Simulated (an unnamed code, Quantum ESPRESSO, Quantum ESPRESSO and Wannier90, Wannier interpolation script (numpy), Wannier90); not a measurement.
## free-standing triangular Cr monolayer, spacing 3.072 A: intrinsic Hall effects

Wanted: a Wannier model of free-standing triangular Cr monolayer, spacing 3.072 A with spin–orbit coupling, checked against the run, and its Hall response.

Program: Quantum ESPRESSO and Wannier90. Level of theory: PBEsol, plane waves, spinors with spin–orbit coupling; Wannier interpolation. Results are calculated unless marked as measured.

## (1) The starting structure

The cell holds 1 atom: 1 Cr. Its edges and angles: a = 3.072 Å, b = 3.072 Å, c = 14.000 Å, α = 90.0°, β = 90.0°, γ = 120.0°. model lattice. Vacuum lies along c.

 

## (2) The state with spin–orbit coupling

Anomalous and spin Hall currents need spin–orbit coupling here, so the states are spinors from the start. The run fixes the density and the energy scale for the windows of the Wannier step. With the coupling on, the direction of the moments lowers the symmetry and decides which components may be finite.

Starting order: parallel moments, majority spin along (0.00, 0.00, 1.00).

scf.in

```
&control
  calculation = 'scf', prefix = 'w', outdir = './tmp', pseudo_dir = './pseudo'
/
&system
  ibrav = 0, nat = 1, ntyp = 1
  ecutwfc = 80
  occupations = 'smearing', smearing = 'fd', degauss = 0.003675
  nbnd = 29
  noncolin = .true., lspinorb = .true.
  starting_magnetization(1) = 0.268, angle1(1) = 0.0000, angle2(1) = 0.0000
/
&electrons
  conv_thr = 1e-09, mixing_beta = 0.4, mixing_mode = 'plain', electron_maxstep = 100
/
CELL_PARAMETERS angstrom
 3.07200000 0.00000000 0.00000000
 -1.53600000 2.66043000 0.00000000
 0.00000000 0.00000000 14.00000000
ATOMIC_SPECIES
 Cr 1.0 Cr.upf
ATOMIC_POSITIONS crystal
 Cr 0.00000000 0.00000000 0.50000000
K_POINTS automatic
 8 8 1 0 0 0
```

The run is started by

```bash
OMP_NUM_THREADS=1 mpirun -n 2 pw.x -nk 2 -in scf.in > scf.out
```

Output:

```text
[excerpt: banner, timings and solver notes left out]
Program PWSCF v.7.5 starts
     bravais-lattice index     =            0
     lattice parameter (alat)  =       5.8052  a.u.
     unit-cell volume          =     772.1429 (a.u.)^3
     number of atoms/cell      =            1
     number of atomic types    =            1
     number of electrons       =        14.00
     number of Kohn-Sham states=           29
     kinetic-energy cutoff     =      80.0000  Ry
     charge density cutoff     =     320.0000  Ry
     scf convergence threshold =      1.0E-09
     mixing beta               =       0.4000
     number of iterations used =            8  plain     mixing
     Exchange-correlation= PBESOL
                           (   1   4  10   8   0   0   0)
     Noncollinear calculation with spin-orbit
     celldm(1)=   5.805239  celldm(2)=   0.000000  celldm(3)=   0.000000
     celldm(4)=   0.000000  celldm(5)=   0.000000  celldm(6)=   0.000000
     crystal axes: (cart. coord. in units of alat)
               a(1) = (   1.000000   0.000000   0.000000 )
               a(2) = (  -0.500000   0.866025   0.000000 )
               a(3) = (   0.000000   0.000000   4.557292 )
     reciprocal axes: (cart. coord. in units 2 pi/alat)
               b(1) = (  1.000000  0.577350 -0.000000 )
               b(2) = (  0.000000  1.154701  0.000000 )
               b(3) = (  0.000000 -0.000000  0.219429 )
     PseudoPot. # 1 for Cr read from file:
     ./pseudo/Cr.upf
     Pseudo is Norm-conserving + core correction, Zval = 14.0
     Generated using ONCVPSP code by D. R. Hamann
     atomic species   valence    mass     pseudopotential
     Cr               14.00     1.00000     Cr( 1.00)
     24 Sym. Ops., with inversion, found
   Cartesian axes
     site n.     atom                  positions (alat units)
         1        Cr     tau(   1) = (   0.0000000   0.0000000   2.2786458  )
     number of k points=    10  Fermi-Dirac smearing, width (Ry)=  0.0037
                       cart. coord. in units 2pi/alat
        k(    1) = (   0.0000000   0.0000000   0.0000000), wk =   0.0156250
        k(    2) = (   0.0000000   0.1443376   0.0000000), wk =   0.0937500
        k(    3) = (   0.0000000   0.2886751   0.0000000), wk =   0.0937500
        k(    4) = (   0.0000000   0.4330127   0.0000000), wk =   0.0937500
        k(    5) = (   0.0000000  -0.5773503   0.0000000), wk =   0.0468750
        k(    6) = (   0.1250000   0.2165064   0.0000000), wk =   0.0937500
        k(    7) = (   0.1250000   0.3608439   0.0000000), wk =   0.1875000
        k(    8) = (   0.1250000   0.5051815   0.0000000), wk =   0.1875000
[... cut ...]
          k = 0.1250 0.3608 0.0000 (  9332 PWs)   bands (ev):
   -73.5482 -69.4146 -45.5571 -45.0742 -44.8281 -41.3341 -40.7125 -40.6024
    -4.1224  -3.0778  -2.9474  -2.3114  -2.0861  -2.0439  -1.5178   0.1576
     0.3343   1.4321   1.7051   2.0334   2.2951   3.5642   4.2954   4.6717
     5.5611   5.6944   6.0715   6.1923   6.3155
          k = 0.1250 0.5052 0.0000 (  9345 PWs)   bands (ev):
   -73.5453 -69.4114 -45.5729 -45.0713 -44.8440 -41.3523 -40.7306 -40.5988
    -3.8742  -3.0920  -2.2885  -2.1510  -2.1324  -0.9987  -0.4377   0.2711
     0.3953   1.7518   1.8688   2.7970   2.9391   3.4911   5.0928   5.3792
     6.2721   6.6070   6.6357   7.5556   7.6270
          k = 0.2500 0.4330 0.0000 (  9310 PWs)   bands (ev):
   -73.5453 -69.4113 -45.5722 -45.0713 -44.8448 -41.3512 -40.7319 -40.5989
    -3.3172  -3.1779  -2.9636  -2.3172  -2.1412  -0.8146  -0.2752  -0.1099
     0.5354   1.6193   1.7320   3.1291   3.3353   4.6679   4.9858   5.0424
     5.9900   6.2478   6.9449   7.1757   7.3429
          k = 0.2500 0.5774 0.0000 (  9318 PWs)   bands (ev):
   -73.5441 -69.4100 -45.5783 -45.0701 -44.8519 -41.3580 -40.7401 -40.5974
    -3.3894  -2.9010  -2.7839  -2.4939  -2.0851  -0.3582   0.0622   0.7190
     1.3359   1.4404   1.8739   2.3515   4.1696   4.4697   4.8831   4.9709
     6.5565   6.5694   6.7236   7.7827   8.1132
     the Fermi energy is    -1.5152 ev
!    total energy              =    -177.57579083 Ry
     estimated scf accuracy    <          9.7E-11 Ry
     smearing contrib. (-TS)   =      -0.00076270 Ry
     internal energy E=F+TS    =    -177.57502812 Ry
     The total energy is F=E-TS. E is the sum of the following terms:
     one-electron contribution =    -386.46363028 Ry
     hartree contribution      =     191.28958090 Ry
     xc contribution           =     -26.19960931 Ry
     ewald contribution        =      43.79863057 Ry
     total magnetization       =    -0.00     0.00     4.85 Bohr mag/cell
     absolute magnetization    =     4.85 Bohr mag/cell
     convergence has been achieved in  11 iterations
     XML data file, charge density, pseudopotentials, collected wavefunctions
     Called by init_run:
     Called by electrons:
     Called by c_bands:
     Called by *egterg:
     Called by h_psi:
                                        0.00s GPU  (     223 calls)
     General routines
     Parallel routines
=------------------------------------------------------------------------------=
   JOB DONE.
=------------------------------------------------------------------------------=
=------------------------------------------------------------------------------=
   JOB DONE.
=------------------------------------------------------------------------------=
```

It took 43 s on 2 MPI ranks of Arm Neoverse V2, shared host.

This step gave:

| Item | Value |
| --- | --- |
| Fermi energy | -1.515 eV |
| magnetization | 0, 0, 4.85 μB |
| absolute magnetization | 4.85 μB |

Spin moment in the sphere by atom:

| atom | x (μB) | y (μB) | z (μB) | size |
| --- | --- | --- | --- | --- |
| Cr1 | 0.00 | 0.00 | 4.26 | 4.26 |

The run ends ferromagnetic, in the typed pattern.

## (3) Reference path

A path that lies mostly off the mesh serves as the test of the interpolation.

bands.in

```
&control
  calculation = 'bands', prefix = 'w', outdir = './tmp', pseudo_dir = './pseudo', verbosity = 'low'
/
&system
  ibrav = 0, nat = 1, ntyp = 1
  ecutwfc = 80
  occupations = 'smearing', smearing = 'fd', degauss = 0.003675
  nbnd = 29
  noncolin = .true., lspinorb = .true.
  starting_magnetization(1) = 0.268, angle1(1) = 0.0000, angle2(1) = 0.0000
/
&electrons
  conv_thr = 1e-09, mixing_beta = 0.4, mixing_mode = 'plain', electron_maxstep = 100, diago_full_acc = .true.
/
CELL_PARAMETERS angstrom
 3.07200000 0.00000000 0.00000000
 -1.53600000 2.66043000 0.00000000
 0.00000000 0.00000000 14.00000000
ATOMIC_SPECIES
 Cr 1.0 Cr.upf
ATOMIC_POSITIONS crystal
 Cr 0.00000000 0.00000000 0.50000000
K_POINTS crystal_b
4
 0.00000000 0.00000000 0.00000000 10
 0.50000000 -0.00000000 0.00000000 10
 0.33333334 0.33333333 0.00000000 10
 0.00000000 0.00000000 0.00000000 10
```

The run is started by

```bash
OMP_NUM_THREADS=1 mpirun -n 2 pw.x -nk 2 -in bands.in > bands.out
```

Output:

```text
[excerpt: banner, timings and solver notes left out]
[banner, memory and clock lines left out]
     bravais-lattice index     =            0
     lattice parameter (alat)  =       5.8052  a.u.
     unit-cell volume          =     772.1429 (a.u.)^3
     number of atoms/cell      =            1
     number of atomic types    =            1
     number of electrons       =        14.00
     number of Kohn-Sham states=           29
     kinetic-energy cutoff     =      80.0000  Ry
     charge density cutoff     =     320.0000  Ry
     Exchange-correlation= PBESOL
[...]
-0.0400   0.5451   0.9967   1.1040   2.1677   2.3834   2.4184   2.5752
     3.2259   3.6273   3.7660   4.3936   6.7277
          k = 0.0000 0.0000 0.0000 (  9297 PWs)   bands (ev):
   -73.5569 -69.4243 -45.5102 -45.0829 -44.7791 -41.2800 -40.6566 -40.6130
    -6.2859  -4.4466  -2.8107  -2.6958  -2.6279  -1.8046  -1.7668  -1.3677
    -0.0672   0.5050   1.0206   1.0825   2.1010   2.3937   2.4297   2.5106
     3.1494   3.5293   3.7018   4.3358   6.6508
     XML data file, pseudopotentials, collected wavefunctions
                                        0.00s GPU  (     788 calls)
                                        0.00s GPU  (     788 calls)
```

It took 94 s on 2 MPI ranks.

## (4) States on the Wannier mesh

This interface needs every point of a uniform mesh, without symmetry, and many empty states for the outer window.

nscf.in

```
&control
  calculation = 'nscf', prefix = 'w', outdir = './tmp', pseudo_dir = './pseudo', verbosity = 'low'
/
&system
  ibrav = 0, nat = 1, ntyp = 1
  ecutwfc = 80
  occupations = 'smearing', smearing = 'fd', degauss = 0.003675
  nbnd = 89
  noncolin = .true., lspinorb = .true.
  starting_magnetization(1) = 0.268, angle1(1) = 0.0000, angle2(1) = 0.0000
  nosym = .true., noinv = .true.
/
&electrons
  conv_thr = 1e-09, mixing_beta = 0.4, mixing_mode = 'plain', electron_maxstep = 100, diago_full_acc = .true.
/
CELL_PARAMETERS angstrom
 3.07200000 0.00000000 0.00000000
 -1.53600000 2.66043000 0.00000000
 0.00000000 0.00000000 14.00000000
ATOMIC_SPECIES
 Cr 1.0 Cr.upf
ATOMIC_POSITIONS crystal
 Cr 0.00000000 0.00000000 0.50000000
K_POINTS crystal
25
 0.0000000000 0.0000000000 0.0000000000 0.04000000
 0.0000000000 0.2000000000 0.0000000000 0.04000000
 0.0000000000 0.4000000000 0.0000000000 0.04000000
 ... (the rest of the uniform mesh)
```

The run is started by

```bash
OMP_NUM_THREADS=1 mpirun -n 2 pw.x -nk 2 -in nscf.in > nscf.out
```

Output:

```text
[excerpt: banner, timings and solver notes left out]
[banner, memory and clock lines left out]
     bravais-lattice index     =            0
     lattice parameter (alat)  =       5.8052  a.u.
     unit-cell volume          =     772.1429 (a.u.)^3
     number of atoms/cell      =            1
     number of atomic types    =            1
     number of electrons       =        14.00
     number of Kohn-Sham states=           89
     kinetic-energy cutoff     =      80.0000  Ry
     charge density cutoff     =     320.0000  Ry
[...]
17.6567  17.7704  17.7952  17.9767  18.2048  18.2275  18.4814  18.5641
    18.5681  20.3343  20.3401  20.9401  21.5308  21.6797  21.7966  22.2421
    22.2584  22.3328  22.8413  23.1146  23.2491  23.3407  23.3880  23.4732
    23.6412  23.9478  24.4265  24.4639  25.5903  25.8466  26.0072  26.2339
    26.8204
     the Fermi energy is    -1.5088 ev
     (compare with:    -1.5152 eV, computed in scf)
     XML data file, pseudopotentials, collected wavefunctions
                                        0.00s GPU  (     730 calls)
                                        0.00s GPU  (     730 calls)
```

Elapsed: 5.5 min, on 2 MPI ranks; 11 min of CPU time.

## (5) Overlaps, projections and spin matrices

Overlaps between neighbouring points give spreads and the position operator; the spin matrices serve the spin current.

pw2wan.in

```
&inputpp
  outdir = './tmp', prefix = 'w', seedname = 'w'
  write_mmn = .true., write_amn = .true., write_spn = .true., spn_formatted = .true.
/
```

The run is started by

```bash
OMP_NUM_THREADS=1 mpirun -n 2 pw2wannier90.x -in pw2wan.in > pw2wannier90.out
```

Output:

```text
[excerpt: banner, timings and solver notes left out]
[banner, memory and clock lines left out]
     Reading nscf_save data
     ./tmp/w.save/
     IMPORTANT: XC functional enforced from input :
     Exchange-correlation= PBESOL
                           (   1   4  10   8   0   0   0)
     Any further DFT definition will be discarded
     Please, verify this is what you really want
     Reading collected, re-writing distributed wavefunctions
      Spin CASE ( non-collinear )
  Wannier mode is: standalone
  -----------------
  *** Reading nnkp
  -----------------
[...]
0.000000    0.000000    2.278646  1  1  1    1.000000
[... cut ...]
  *** Compute  A projections
  Number of local k points =       25
  AMN calculated
  ---------------
  *** Compute  M
  ---------------
  Number of local k points =       25
  MMN calculated
  ------------------
  *** Compute  Spin
  ------------------
  Number of local k points =       25
  SPIN calculated
  *** Orbital terms are not computed
  *** SHC terms are not computed
  ----------------
  *** Write bands
  ----------------
  *** Plot info is not printed
  *** Parity info is not printed
  ------------
  *** Stop pp
  ------------
     Internal routines:
     Internal routines:
```

It took 51 s on 2 MPI ranks.

## (6) Wannier90

The subspace is chosen for smoothness across the zone with the frozen states kept; with no localisation steps the functions are the projections of the trial orbitals on that subspace.

w.win

```
num_wann = 18
num_bands = 81
exclude_bands = 1-8
dis_win_max = 24.64
dis_froz_max = 1.48
dis_num_iter = 100
dis_conv_tol = 1e-7
dis_mix_ratio = 0.8
num_iter = 0
conv_tol = 1e-6
conv_window = 4
num_print_cycles = 50
guiding_centres = true
spinors = true
spn_formatted = true
write_u_matrices = true
begin projections
f=0.000000,0.000000,0.500000:s;p;d
end projections
begin unit_cell_cart
ang
 3.07200000 0.00000000 0.00000000
 -1.53600000 2.66043000 0.00000000
 0.00000000 0.00000000 14.00000000
end unit_cell_cart
begin atoms_frac
Cr 0.00000000 0.00000000 0.50000000
end atoms_frac
mp_grid = 5 5 1
begin kpoints
 0.0000000000 0.0000000000 0.0000000000
 0.0000000000 0.2000000000 0.0000000000
 0.0000000000 0.4000000000 0.0000000000
 ... (the rest of the uniform mesh)
end kpoints
```

The run is started by

```bash
OMP_NUM_THREADS=1 mpirun -n 2 wannier90.x w > wannier90.out
```

Output:

```text
[excerpt: banners, tables of k-points and intermediate centres left out]
                                    SYSTEM
                                    ------
                              Lattice Vectors (Ang)
                    a_1     3.072000   0.000000   0.000000
                    a_2    -1.536000   2.660430   0.000000
                    a_3     0.000000   0.000000  14.000000
                   Unit Cell Volume:     114.41977  (Ang^3)
                        Reciprocal-Space Vectors (Ang^-1)
                    b_1     2.045308   1.180859  -0.000000
                    b_2     0.000000   2.361718   0.000000
                    b_3     0.000000  -0.000000   0.448799
 *----------------------------------------------------------------------------*
 |   Site       Fractional Coordinate          Cartesian Coordinate (Ang)     |
 +----------------------------------------------------------------------------+
 | cr   1   0.00000   0.00000   0.50000   |    0.00000   0.00000   7.00000    |
 *----------------------------------------------------------------------------*
                                ------------
                                K-POINT GRID
                                ------------
             Grid size =  5 x  5 x  1      Total points =   25
 *---------------------------------- MAIN ------------------------------------*
 |  Number of Wannier Functions               :                18             |
 |  Number of Objective Wannier Functions     :                18             |
 |  Number of input Bloch states              :                81             |
 |  Output verbosity (1=low, 5=high)          :                 1             |
[... cut ...]
 |  Iter     Omega_I(i-1)      Omega_I(i)      Delta (frac.)    Time   |<-- DIS
 +---------------------------------------------------------------------+<-- DIS
[... further iterations ...]
             <<<      Delta < 1.000E-07  over  3 iterations     >>>
             <<< Disentanglement convergence criteria satisfied >>>
        Final Omega_I    17.08690300 (Ang^2)
 +----------------------------------------------------------------------------+
 Writing checkpoint file w.chk... done
 *------------------------------- WANNIERISE ---------------------------------*
[... further iterations ...]
 | Iter  Delta Spread     RMS Gradient      Spread (Ang^2)  |<-- CONV
 +--------------------------------------------------------------------+<-- CONV
 Initial State
      0     0.292E+02     0.0000000000       29.1998335520  <-- CONV
 Final State
  WF centre and spread    1  (  0.000000,  0.000000,  7.000000 )     2.26029590
  WF centre and spread    2  (  0.000000, -0.000000,  7.000000 )     2.42469237
  WF centre and spread    3  (  0.000000, -0.000000,  7.000000 )     3.05583810
  WF centre and spread    4  ( -0.000000, -0.000000,  7.000000 )     2.90672211
  WF centre and spread    5  ( -0.000000, -0.000000,  7.000000 )     2.43935213
  WF centre and spread    6  (  0.000000, -0.000000,  7.000000 )     2.60226575
  WF centre and spread    7  (  0.000000, -0.000000,  7.000000 )     2.43935211
  WF centre and spread    8  (  0.000000,  0.000000,  7.000000 )     2.60226576
  WF centre and spread    9  ( -0.000000, -0.000000,  7.000000 )     0.74236430
  WF centre and spread   10  (  0.000000, -0.000000,  7.000000 )     1.22921475
  WF centre and spread   11  (  0.000000, -0.000000,  7.000000 )     0.74531922
  WF centre and spread   12  ( -0.000000, -0.000000,  7.000000 )     1.10342379
  WF centre and spread   13  (  0.000000, -0.000000,  7.000000 )     0.74531921
  WF centre and spread   14  ( -0.000000, -0.000000,  7.000000 )     1.10342379
  WF centre and spread   15  ( -0.000000,  0.000000,  7.000000 )     0.66567172
  WF centre and spread   16  (  0.000000,  0.000000,  7.000000 )     0.73432042
  WF centre and spread   17  (  0.000000, -0.000000,  7.000000 )     0.66567172
  WF centre and spread   18  (  0.000000, -0.000000,  7.000000 )     0.73432042
  Sum of centres and spreads (  0.000000, -0.000000,126.000000 )    29.19983355
         Spreads (Ang^2)       Omega I      =    17.086902996
        ================       Omega D      =     0.000025715
                               Omega OD     =    12.112904841
    Final Spread (Ang^2)       Omega Total  =    29.199833552
 Writing checkpoint file w.chk... done
 *---------------------------------------------------------------------------*
 |                               PLOTTING                                    |
 *---------------------------------------------------------------------------*
 All done: wannier90 exiting
```

This step gave:

- gauge-invariant spread: 17.09 Å²
- diagonal spread: 2.57e-5 Å²
- off-diagonal spread: 12.11 Å²
- total spread: 29.20 Å²

[end of part 1 of 3]

[Logs and program files are shortened in this print: banners, set-up blocks, solver, clock and traceback lines can be left out without a mark of their own.]

[Logs are printed without paths, hosts, clocks, repeated set-up lines and the standing remarks that a program may print on its own settings, such as how far it seeks lower states.]

[Hosts, paths, dates, database ids (printed as entryN), source tags and the programs' standing remarks are cut or masked in the printed files.]

[Where a cell is said to come from a database of computed structures, the database is the Materials Project.]

[Lattice constants of own cells that a recipe calls measured were typed without a cited source.]
